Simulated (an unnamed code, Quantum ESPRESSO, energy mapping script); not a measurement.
# CrTe in the zinc-blende structure: exchange couplings from total energies

Wanted: the magnetic order of CrTe in the zinc-blende structure, its couplings and an estimate of its ordering temperature, by PBE+U (4.62 eV), QE, GBRV.

Method: PBE with U = 4.62 eV on Cr d, ortho-atomic projectors, occupation width 0.25 eV; plane waves, U on orthogonalised atomic orbitals unless named otherwise, collinear spin, no spin–orbit coupling, in Quantum ESPRESSO 7.5.

### 1. The structure

Symmetry: F-43m, No. 216, cubic system. Conventional cell: a = 6.268 Å, b = 6.268 Å, c = 6.268 Å, α = 90.00°, β = 90.00°, γ = 90.00°. Nearest to Cr lie 4 Te at 2.71 Å. Te has 4 Cr at 2.71 Å nearest. zincblende prototype, lattice guessed from radii. Farther neighbours and most contacts between anions are not listed.

This cell was built for the study (zincblende prototype, lattice guessed from radii), not taken from an experiment; the compound need not form in this structure.

The cell was relaxed beforehand in the unnamed code under PBEsol with U = 3.68 eV on Cr d, ortho-atomic projectors, from parallel moments.

A Hubbard U penalises fractional filling of the shell. It raises the cost of virtual hops to the neighbours, so couplings that rest on such hops usually weaken. These runs use Quantum ESPRESSO. Settings are also changed on purpose: occupation width 0.25 eV.

### 2. Run 1 (parallel; cell A, 4 atoms)

Each cell gets its own parallel run on the same mesh, so that most of the mesh error cancels in the differences.

The potential files are GBRV's for PBE; pw.x takes the functional from them.

Contents of pw.in:

```
&control
  calculation = 'scf'
  prefix = 'pw'
  outdir = './tmp/'
  pseudo_dir = './pseudo/'
  verbosity = 'low'
/
&system
  ibrav = 0
  nat = 4
  ntyp = 2
  ecutwfc = 45
  ecutrho = 360
  nbnd = 35
  occupations = 'smearing'
  smearing = 'fd'
  degauss = 0.0183747
  nspin = 2
  starting_magnetization(1) = 0.2143
/
&electrons
  conv_thr = 1.0e-08
  electron_maxstep = 120
  mixing_beta = 0.3
  mixing_mode = 'plain'
/
ATOMIC_SPECIES
  Cr 51.9961 Cr.upf
  Te 127.6000 Te.upf
CELL_PARAMETERS angstrom
  0.00000000 -3.13401183 -3.13401183
  -3.13401183 0.00000000 -3.13401183
  3.13401183 3.13401183 -6.26802366
ATOMIC_POSITIONS crystal
  Cr 0.50000000 0.50000000 0.50000000
  Cr 0.00000000 0.00000000 0.00000000
  Te 0.12500000 0.12500000 0.62500000
  Te 0.62500000 0.62500000 0.12500000
K_POINTS automatic
  8 8 8 0 0 0
HUBBARD {ortho-atomic}
U Cr-3d 4.62
```

Run with:

```bash
> OMP_NUM_THREADS=1 mpirun -n 8 pw.x -nk 8 -in pw.in > pw.out
```

What it wrote:

```text
Program PWSCF v.7.5 starts
[...]
unit-cell volume          =     830.9186 (a.u.)^3
     number of atoms/cell      =            4
[...]
number of electrons       =        40.00
     number of Kohn-Sham states=           35
     kinetic-energy cutoff     =      45.0000  Ry
     charge density cutoff     =     360.0000  Ry
     scf convergence threshold =      1.0E-08
[...]
Exchange-correlation= SLA  PW   PBE  PBE
[...]
Hubbard projectors: ortho-atomic
     Hubbard parameters of DFT+U (Dudarev formulation) in eV:
[...]
atomic species   magnetization
[...]
6 Sym. Ops. (no inversion) found
[...]
number of k points=    65  Fermi-Dirac smearing, width (Ry)=  0.0184
[...]
Number of occupied Hubbard levels =    6.8000
     Atomic wfc used for Hubbard projectors are orthogonalized
[...]
iteration #  1     ecut=    45.00 Ry     beta= 0.30
[...]
Number of occupied Hubbard levels =    7.5761
[...]
total energy              =    -403.13052162 Ry
     estimated scf accuracy    <       1.80648930 Ry
     total magnetization       =     7.80 Bohr mag/cell
     absolute magnetization    =     8.00 Bohr mag/cell
     iteration #  2     ecut=    45.00 Ry     beta= 0.30
[...]
total energy              =    -403.63530891 Ry
     estimated scf accuracy    <       0.41556698 Ry
     total magnetization       =     8.09 Bohr mag/cell
     absolute magnetization    =     9.44 Bohr mag/cell
     iteration #  3     ecut=    45.00 Ry     beta= 0.30
[...]
total energy              =    -403.70642916 Ry
     estimated scf accuracy    <       0.07138334 Ry
     total magnetization       =     8.02 Bohr mag/cell
     absolute magnetization    =     9.23 Bohr mag/cell
     iteration #  4     ecut=    45.00 Ry     beta= 0.30
[...]
total energy              =    -403.72156073 Ry
     estimated scf accuracy    <       0.00708947 Ry
     total magnetization       =     8.01 Bohr mag/cell
     absolute magnetization    =     9.39 Bohr mag/cell
     iteration #  5     ecut=    45.00 Ry     beta= 0.30
[...]
total energy              =    -403.72376997 Ry
     estimated scf accuracy    <       0.00216122 Ry
     total magnetization       =     8.02 Bohr mag/cell
     absolute magnetization    =     9.63 Bohr mag/cell
     iteration #  6     ecut=    45.00 Ry     beta= 0.30
[...]
total energy              =    -403.72411057 Ry
     estimated scf accuracy    <       0.00091034 Ry
     total magnetization       =     8.02 Bohr mag/cell
     absolute magnetization    =     9.64 Bohr mag/cell
     iteration #  7     ecut=    45.00 Ry     beta= 0.30
[...]
total energy              =    -403.72439226 Ry
     estimated scf accuracy    <       0.00042721 Ry
     total magnetization       =     8.01 Bohr mag/cell
     absolute magnetization    =     9.67 Bohr mag/cell
     iteration #  8     ecut=    45.00 Ry     beta= 0.30
[...]
total energy              =    -403.72440065 Ry
     estimated scf accuracy    <       0.00011880 Ry
     total magnetization       =     8.01 Bohr mag/cell
     absolute magnetization    =     9.69 Bohr mag/cell
     iteration #  9     ecut=    45.00 Ry     beta= 0.30
[...]
total energy              =    -403.72442061 Ry
     estimated scf accuracy    <       0.00000267 Ry
     total magnetization       =     8.01 Bohr mag/cell
     absolute magnetization    =     9.70 Bohr mag/cell
     iteration # 10     ecut=    45.00 Ry     beta= 0.30
[...]
total energy              =    -403.72442049 Ry
     estimated scf accuracy    <       0.00000402 Ry
     total magnetization       =     8.01 Bohr mag/cell
     absolute magnetization    =     9.70 Bohr mag/cell
     iteration # 11     ecut=    45.00 Ry     beta= 0.30
[...]
total energy              =    -403.72442115 Ry
     estimated scf accuracy    <       0.00000005 Ry
     total magnetization       =     8.01 Bohr mag/cell
     absolute magnetization    =     9.71 Bohr mag/cell
     iteration # 12     ecut=    45.00 Ry     beta= 0.30
[...]
total energy              =    -403.72442119 Ry
     estimated scf accuracy    <       0.00000006 Ry
     total magnetization       =     8.01 Bohr mag/cell
     absolute magnetization    =     9.71 Bohr mag/cell
     iteration # 13     ecut=    45.00 Ry     beta= 0.30
[...]
total energy              =    -403.72442121 Ry
     estimated scf accuracy    <       0.00000001 Ry
     total magnetization       =     8.01 Bohr mag/cell
     absolute magnetization    =     9.71 Bohr mag/cell
     iteration # 14     ecut=    45.00 Ry     beta= 0.30
[...]
Magnetic moment per site  (integrated on atomic sphere of radius R)
     atom   1 (R=0.253)  charge= 12.4639  magn=  3.9475
     atom   2 (R=0.253)  charge= 12.4639  magn=  3.9475
     atom   3 (R=0.253)  charge=  3.2380  magn= -0.2873
     atom   4 (R=0.253)  charge=  3.2380  magn= -0.2873
     End of self-consistent calculation
     =================== HUBBARD OCCUPATIONS ===================
     ------------------------ ATOM    1 ------------------------
     Tr[ns(  1)] (up, down, total) =   4.48501  0.13368  4.61870
     Atomic magnetic moment for atom   1 =   4.35133
     SPIN  1
     eigenvalues:
       0.860  0.860  0.860  0.952  0.952
     eigenvectors (columns):
      -0.000 -0.000 -0.000 -0.373  0.928
      -0.190 -0.794  0.577  0.000 -0.000
      -0.593  0.562  0.577 -0.000 -0.000
       0.000 -0.000  0.000 -0.928 -0.373
       0.783  0.232  0.577 -0.000  0.000
     occupation matrix ns (before diag.):
       0.952 -0.000 -0.000 -0.000  0.000
      -0.000  0.860  0.000 -0.000  0.000
      -0.000  0.000  0.860  0.000  0.000
      -0.000 -0.000  0.000  0.952 -0.000
[...]
SPIN  2
     eigenvalues:
[...]
eigenvectors (columns):
[...]
occupation matrix ns (before diag.):
[...]
------------------------ ATOM    2 ------------------------
     Tr[ns(  2)] (up, down, total) =   4.48501  0.13368  4.61870
     Atomic magnetic moment for atom   2 =   4.35133
     SPIN  1
     eigenvalues:
[...]
eigenvectors (columns):
[...]
occupation matrix ns (before diag.):
[...]
SPIN  2
     eigenvalues:
[...]
eigenvectors (columns):
[...]
occupation matrix ns (before diag.):
       0.012 -0.000 -0.000 -0.000  0.000
      -0.000  0.037 -0.000 -0.000 -0.000
      -0.000 -0.000  0.037  0.000 -0.000
      -0.000 -0.000  0.000  0.012 -0.000
       0.000 -0.000 -0.000 -0.000  0.037
     Number of occupied Hubbard levels =    9.2374
     Number of k-points >= 100: set verbosity='high' to print the bands.
     the Fermi energy is     5.5832 ev
!    total energy              =    -403.72442122 Ry
     estimated scf accuracy    <          1.2E-09 Ry
     smearing contrib. (-TS)   =      -0.02983214 Ry
     internal energy E=F+TS    =    -403.69458909 Ry
     The total energy is F=E-TS. E is the sum of the following terms:
     one-electron contribution =    -273.66756923 Ry
     hartree contribution      =     146.50290384 Ry
     xc contribution           =     -74.37546896 Ry
     ewald contribution        =    -202.35181373 Ry
     Hubbard energy            =       0.19735900 Ry
     total magnetization       =     8.01 Bohr mag/cell
     absolute magnetization    =     9.71 Bohr mag/cell
     convergence has been achieved in  14 iterations
=------------------------------------------------------------------------------=
   JOB DONE.
=------------------------------------------------------------------------------=
```

Elapsed: 58 s, on 8 MPI ranks of Arm Neoverse V2, shared host; peak memory 1.7 GiB; 7.8 min of CPU time.

The run ends ferromagnetic.

### 3. Compensated +− start in cell A (4 atoms)

This order reverses 6 of the 12 neighbours at 4.43 Å and 6 of the 6 neighbours at 6.27 Å, counted for an average magnetic atom.

Changes to pw.in since step 2:

```diff
@@ -10,6 +10,6 @@
   nat = 4
-  ntyp = 2
+  ntyp = 3
   ecutwfc = 45
   ecutrho = 360
-  nbnd = 35
+  nbnd = 31
   occupations = 'smearing'
@@ -19,2 +19,3 @@
   starting_magnetization(1) = 0.2143
+  starting_magnetization(2) = -0.2143
 /
@@ -27,3 +28,4 @@
 ATOMIC_SPECIES
-  Cr 51.9961 Cr.upf
+  Cr1 51.9961 Cr.upf
+  Cr2 51.9961 Cr.upf
   Te 127.6000 Te.upf
@@ -34,4 +36,4 @@
 ATOMIC_POSITIONS crystal
-  Cr 0.50000000 0.50000000 0.50000000
-  Cr 0.00000000 0.00000000 0.00000000
+  Cr1 0.50000000 0.50000000 0.50000000
+  Cr2 0.00000000 0.00000000 0.00000000
   Te 0.12500000 0.12500000 0.62500000
@@ -41,2 +43,3 @@
 HUBBARD {ortho-atomic}
-U Cr-3d 4.62
+U Cr1-3d 4.62
+U Cr2-3d 4.62
```

What it wrote:

```text
[banner, memory and clock lines left out]
Program PWSCF v.7.5 starts
[...]
unit-cell volume          =     830.9186 (a.u.)^3
     number of atoms/cell      =            4
[...]
number of electrons       =        40.00
     number of Kohn-Sham states=           31
     kinetic-energy cutoff     =      45.0000  Ry
     charge density cutoff     =     360.0000  Ry
     scf convergence threshold =      1.0E-08
[...]
Exchange-correlation= SLA  PW   PBE  PBE
[...]
Hubbard projectors: ortho-atomic
     Hubbard parameters of DFT+U (Dudarev formulation) in eV:
[...]
atomic species   magnetization
[...]
6 Sym. Ops. (no inversion) found
[...]
number of k points=    65  Fermi-Dirac smearing, width (Ry)=  0.0184
[...]
Number of occupied Hubbard levels =    6.8000
     Atomic wfc used for Hubbard projectors are orthogonalized
[...]
iteration #  1     ecut=    45.00 Ry     beta= 0.30
[...]
Number of occupied Hubbard levels =    7.4882
[...]
total energy              =    -403.05776176 Ry
     estimated scf accuracy    <       1.95480258 Ry
     total magnetization       =     0.00 Bohr mag/cell
     absolute magnetization    =     7.47 Bohr mag/cell
     iteration #  2     ecut=    45.00 Ry     beta= 0.30
[...]
total energy              =    -403.61173375 Ry
     estimated scf accuracy    <       0.45950534 Ry
     total magnetization       =     0.00 Bohr mag/cell
     absolute magnetization    =     9.28 Bohr mag/cell
     iteration #  3     ecut=    45.00 Ry     beta= 0.30
[...]
total energy              =    -403.67806104 Ry
     estimated scf accuracy    <       0.08786951 Ry
     total magnetization       =    -0.00 Bohr mag/cell
     absolute magnetization    =     9.01 Bohr mag/cell
[...]
total energy              =    -403.69985216 Ry
[...]
iteration # 14     ecut=    45.00 Ry     beta= 0.30
[...]
total energy              =    -403.69985222 Ry
     estimated scf accuracy    <       0.00000002 Ry
     total magnetization       =    -0.00 Bohr mag/cell
     absolute magnetization    =     9.41 Bohr mag/cell
     iteration # 15     ecut=    45.00 Ry     beta= 0.30
[...]
Magnetic moment per site  (integrated on atomic sphere of radius R)
     atom   1 (R=0.253)  charge= 12.4597  magn=  3.9396
     atom   2 (R=0.253)  charge= 12.4596  magn= -3.9395
     atom   3 (R=0.253)  charge=  3.2385  magn= -0.1662
     atom   4 (R=0.253)  charge=  3.2385  magn=  0.1662
     End of self-consistent calculation
     =================== HUBBARD OCCUPATIONS ===================
     ------------------------ ATOM    1 ------------------------
     Tr[ns(  1)] (up, down, total) =   4.47669  0.13368  4.61037
     Atomic magnetic moment for atom   1 =   4.34300
     SPIN  1
     eigenvalues:
       0.844  0.844  0.869  0.960  0.960
     eigenvectors (columns):
       0.027  0.009 -0.000  0.307 -0.951
      -0.173 -0.798  0.577  0.023 -0.005
[...]
occupation matrix ns (before diag.):
[...]
SPIN  2
     eigenvalues:
[...]
eigenvectors (columns):
[...]
occupation matrix ns (before diag.):
[...]
------------------------ ATOM    2 ------------------------
     Tr[ns(  2)] (up, down, total) =   0.13368  4.47667  4.61036
     Atomic magnetic moment for atom   2 =  -4.34299
     SPIN  1
     eigenvalues:
[...]
eigenvectors (columns):
[...]
occupation matrix ns (before diag.):
[...]
SPIN  2
     eigenvalues:
[...]
eigenvectors (columns):
[...]
occupation matrix ns (before diag.):
[...]
-0.000  0.002 -0.002  0.960 -0.000
      -0.003  0.008  0.008 -0.000  0.853
     Number of occupied Hubbard levels =    9.2207
     Number of k-points >= 100: set verbosity='high' to print the bands.
     the Fermi energy is     5.5106 ev
!    total energy              =    -403.69985223 Ry
     estimated scf accuracy    <          1.9E-09 Ry
     smearing contrib. (-TS)   =      -0.04213531 Ry
     internal energy E=F+TS    =    -403.65771693 Ry
     The total energy is F=E-TS. E is the sum of the following terms:
     one-electron contribution =    -273.59679869 Ry
     hartree contribution      =     146.45925154 Ry
     xc contribution           =     -74.36657321 Ry
     ewald contribution        =    -202.35181373 Ry
     Hubbard energy            =       0.19821717 Ry
     total magnetization       =     0.00 Bohr mag/cell
     absolute magnetization    =     9.41 Bohr mag/cell
     convergence has been achieved in  15 iterations
```

Wall time 55 s (8 MPI ranks); peak memory 1.6 GiB; 7.4 min of CPU time.

The run ends antiferromagnetic, 208.99 meV a magnetic atom above the parallel order of its cell (energies taken at zero occupation width, not the printed F).

### 4. Order 3: parallel, cell B of 4 atoms

The parallel order again, as the reference for this cell.

This run holds the same structure in another cell (c 7.677 → 6.268 Å, α 73.2 → 90.0°, β 73.2 → 90.0°, γ 60.0 → 90.0°).

Contents of pw.in:

```
&control
  calculation = 'scf'
  prefix = 'pw'
  outdir = './tmp/'
  pseudo_dir = './pseudo/'
  verbosity = 'low'
/
&system
  ibrav = 0
  nat = 4
  ntyp = 2
  ecutwfc = 45
  ecutrho = 360
  nbnd = 35
  occupations = 'smearing'
  smearing = 'fd'
  degauss = 0.0183747
  nspin = 2
  starting_magnetization(1) = 0.2143
/
&electrons
  conv_thr = 1.0e-08
  electron_maxstep = 120
  mixing_beta = 0.3
  mixing_mode = 'plain'
/
ATOMIC_SPECIES
  Cr 51.9961 Cr.upf
  Te 127.6000 Te.upf
CELL_PARAMETERS angstrom
  0.00000000 -3.13401183 -3.13401183
  0.00000000 3.13401183 -3.13401183
  6.26802366 0.00000000 0.00000000
ATOMIC_POSITIONS crystal
  Cr 0.50000000 0.50000000 0.50000000
  Cr 0.00000000 0.00000000 0.00000000
  Te 0.00000000 0.50000000 0.75000000
  Te 0.50000000 0.00000000 0.25000000
K_POINTS automatic
  7 7 5 0 0 0
HUBBARD {ortho-atomic}
U Cr-3d 4.62
```

What it wrote:

```text
[banner, memory and clock lines left out]
Program PWSCF v.7.5 starts
[...]
unit-cell volume          =     830.9186 (a.u.)^3
     number of atoms/cell      =            4
[...]
number of electrons       =        40.00
     number of Kohn-Sham states=           35
     kinetic-energy cutoff     =      45.0000  Ry
     charge density cutoff     =     360.0000  Ry
[...]
The total energy is F=E-TS. E is the sum of the following terms:
     one-electron contribution =    -273.66863557 Ry
     hartree contribution      =     146.50406653 Ry
     xc contribution           =     -74.37561484 Ry
     ewald contribution        =    -202.35181373 Ry
     Hubbard energy            =       0.19734054 Ry
     total magnetization       =     8.01 Bohr mag/cell
     absolute magnetization    =     9.71 Bohr mag/cell
     convergence has been achieved in  14 iterations
[key lines of the parts left out:]
!    total energy              =    -403.72443149 Ry
the Fermi energy is     5.5839 ev
```

The job ended after 31 s (8 MPI ranks; peak memory 1.3 GiB).

The run ends ferromagnetic. For each magnetic atom its energy differs from the parallel run of the first cell by -0.27 meV, an error that one common reference would have brought in.

[end of part 1 of 2]

[Logs and program files are shortened in this print: banners, set-up blocks, solver, clock and traceback lines can be left out without a mark of their own.]

[Logs are printed without paths, hosts, clocks, repeated set-up lines and the standing remarks that a program may print on its own settings, such as how far it seeks lower states.]

[Hosts, paths, dates, database ids (printed as entryN), source tags and the programs' standing remarks are cut or masked in the printed files.]

[Where a cell is said to come from a database of computed structures, the database is the Materials Project.]
